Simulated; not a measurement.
# Site energies of the neutral oxygen vacancy in amorphous 61SiO₂–39B₂O₃ from the number of silicon neighbours

## Problem

Borosilicate glass layers serve as boron sources for silicon and are annealed near 1200 K. Oxygen vacancies in such a glass can trap charge and absorb ultraviolet light. In a crystal one formation energy fixes their number, but in a glass every oxygen site has its own. It would help if the site energy could be read from the two atoms that the oxygen joins.

A periodic model of 106 atoms represents the glass. One neutral vacancy at a time was made on different oxygen sites and relaxed with the lattice vectors held. B₂, SiB and Si₂ denote the bridges B–O–B, Si–O–B and Si–O–Si. Energies are counted from the lowest site of the set.

| quantity | symbol | value | unit | origin |
| --- | --- | --- | --- | --- |
| number of Si atoms among the 2 neighbours, withheld site (neighbours SiB, mean distance 1.517 Å) | x_w | 1 | – | from the defect-free cell |
| process temperature | T | 1200 | K | chosen condition |
| fraction of Si among the Si and B atoms of the cell | c | 0.436 | – | from the cell |

Constants: k_B = 8.6173×10⁻⁵ eV/K.

Sites of the fit: neighbours, mean distance to them in the defect-free cell, relaxed energy over the lowest site of the set, largest move of an atom (computed: unnamed code, Kohn-Sham DFT, PBE, PAW, plane waves):

| neighbours | mean distance (Å) | E (eV) | largest move (Å) |
| --- | --- | --- | --- |
| B₂ | 1.369 | 0.114 | 0.51 |
| SiB | 1.521 | 0.761 | 0.46 |
| SiB | 1.485 | 0 | 0.59 |
| Si₂ | 1.642 | 1.351 | 0.38 |

(a) Fit the site energy by a straight line in the number x of Si neighbours. How large is the worst residual?

(b) What does the line give for the withheld site?

(c) Find the effective energy of the vacancy at 1200 K for a random arrangement of Si and B. May the spread be treated as Gaussian?

(d) Which sites hold the vacancies in equilibrium, according to the line?

## Bond counting and the fitted line

The formation energy of the vacancy on site i is

E_f,i = E_tot,i − E_tot(no vacancy) + μ_O

The last two terms are the same for every site, so differences of total energy are differences of formation energy. The first approximation is that each neighbour contributes independently, which makes the energy linear in x:

E = a + b·x

This also requires the Si–B contact left by the vacancy to lie midway in energy between Si–Si and B–B.

Least squares starts from the means, each the sum of the four table values divided by four: x̄ = 1.0000 and Ē_fit = 0.55650 eV. The deviations of x are −1, 0, 0 and +1, so that

S_xx = Σ(x − x̄)² = 2.000

S_xE = Σ(x − x̄)(E − Ē_fit) = 1.351 − 0.114 = 1.237 eV

b = S_xE/S_xx = 1.237/2.000 = 0.619 eV

a = Ē_fit − b·x̄ = 0.55650 − 0.619 × 1.0000 = −0.06250 eV

The SiB rows drop out of the slope, which is half the difference between one Si₂ site and one B₂ site. Comparing the line with each row gives a largest residual of 0.56 eV, at the SiB site of zero energy. That is more than two fifths of the whole range of the table.

## The withheld site

With x_w = 1,

E_w = a + b·x_w = −0.06250 + 0.619 × 1 = 0.556 eV

Since x_w equals x̄, this is simply the mean of the fitted energies. The withheld site therefore tests the scatter among SiB sites and says nothing about the slope.

## Effective energy of a distribution of sites

For dilute vacancies that can move between sites, and with equal vibrational entropy on all of them, site i is occupied in proportion to exp(−E_i/k_BT). The whole set acts like one kind of site with energy

E_eff = −k_BT ln Σ p_i exp(−E_i/k_BT)

If each neighbour is Si with probability c, independently of the other, the p_i are binomial and the sum is a perfect square:

E_eff = a − 2k_BT ln[1 − c + c·exp(−b/k_BT)]

The thermal energy is

k_BT = 8.6173×10⁻⁵ eV/K × 1200 K = 0.1034 eV

Then −b/k_BT = −5.986, its exponential is 0.002513, and multiplication by c = 0.436 gives 0.001095. The bracket is 0.5651, and

E_eff = −0.06250 − 2 × 0.1034 × ln 0.5651 = 0.0555 eV

The mean over the random alloy is

Ē = a + 2bc = −0.06250 + 2 × 0.619 × 0.436 = 0.477 eV

On this model the spread lowers the effective formation energy by about 0.42 eV from the mean.

For a Gaussian spread, E_eff would be Ē − σ²/2k_BT. The binomial variance is σ² = 2c(1 − c)b², so

E_eff(Gauss) = 0.477 − 0.619² × 2 × 0.436 × (1 − 0.436)/(2 × 0.1034) = −0.434 eV

This is inadmissible. A weighted mean of Boltzmann factors cannot exceed the largest of them, so E_eff cannot lie below the lowest class, here a = −0.06250 eV. The Gaussian draws its weight from a tail of sites that do not exist in the model.

## Occupied sites

Each factor of the square gives the probability that a neighbour of an equilibrated vacancy is Si:

c_loc = c·exp(−b/k_BT)/[1 − c + c·exp(−b/k_BT)] = 0.001095/0.5651 = 0.00194

The line thus puts more than 99 % of the vacancies on B₂ sites, which make up only about a third of the random alloy.

## What the computed energies say

| quantity | estimate | reference | unit | estimate less reference |
| --- | --- | --- | --- | --- |
| withheld site: line against its own relaxation | 0.556 | 1.38 (a) | eV | −0.824 |
| effective energy | 0.0555 | 0.232 (b) | eV | −0.177 |

(a) Full calculation: unnamed code, Kohn-Sham DFT, PBE, PAW, plane waves.

(b) The binomial sum with the computed mean energy of each class of sites, the withheld site included, and the line only for classes that weren't computed.

The first reference is the withheld site's own relaxation at the same level as the fitted rows, so the miss belongs to the descriptor. The estimate is 0.824 eV too low. The three SiB sites lie at 0, 0.761 and 1.38 eV, and any function of x must give them one common value. Even the best choice, midway between the lowest and the highest, would miss both by half their separation, about 0.7 eV. The number of Si neighbours does not account for the spread.

Mean bond length does not rescue the rule: the withheld site and the SiB site at 0.761 eV differ by only 0.004 Å in it, yet by about 0.62 eV in energy. In the four fitted rows the energy falls steadily as the largest atomic move grows. The full calculation shows where the scatter arises: before the atoms relax, the three SiB sites lie within roughly 0.2 eV of one another, and it is the unequal energy gained in relaxation that sets them apart.

The slope is hardly better founded. Scatter of this size within a class leaves a doubt of roughly 0.5 eV on b. Four further sites were set aside because atoms moved more than 0.6 Å. Among them the Si₂ site, at 0.25 eV, lies below the B₂ site, at 0.52 eV, which reverses the trend. A general preference for sites poor in Si is therefore not established. The 0.6 Å limit is itself delicate, since the lowest fitted site moved 0.59 Å. A glass so rich in boron oxide is also soft at 1200 K, where such rearrangements belong to the equilibrium.

The second reference is a binomial sum over class means, built largely from the same energies as the fit. Both sums are dominated by the B₂ class, which the line places at −0.06250 eV and the calculation at 0.114 eV. This difference accounts for the whole miss of −0.177 eV.

That reference is itself too high, because averaging energies within a class hides its lowest site. If the three SiB sites represent their class equally, the one at zero adds about 0.16 to the Boltzmann sum, against about 0.11 from all B₂ sites. Summing site by site would lower the reference by roughly 0.1 eV and put more than half of the vacancies on SiB sites. The line's effective energy would then look better, while its answer to (d) would be wrong.

The probability c also needs care. It counts atoms, whereas an oxygen site samples bonds. With fourfold Si and threefold B, the chance that a neighbour is Si is about 0.5. This raises the estimate and the reference alike by about 0.03 eV and leaves the miss nearly unchanged.

Wall times in the study that this comes from, which may hold more runs than are used here (PBE, k-mesh 1×1×1, cutoff 420 eV), all on 4 threads of Intel Xeon at 2.50GHz (Skylake/Cascade Lake), shared host:

| run | formula | atoms | runs | wall time |
| --- | --- | --- | --- | --- |
| SCF and DOS | Si17B22O67 | 106 | 1 | 48 s |
| relaxation of atoms | Si17B22O66 | 105 | 9 | 3.6 to 9.6 min each |
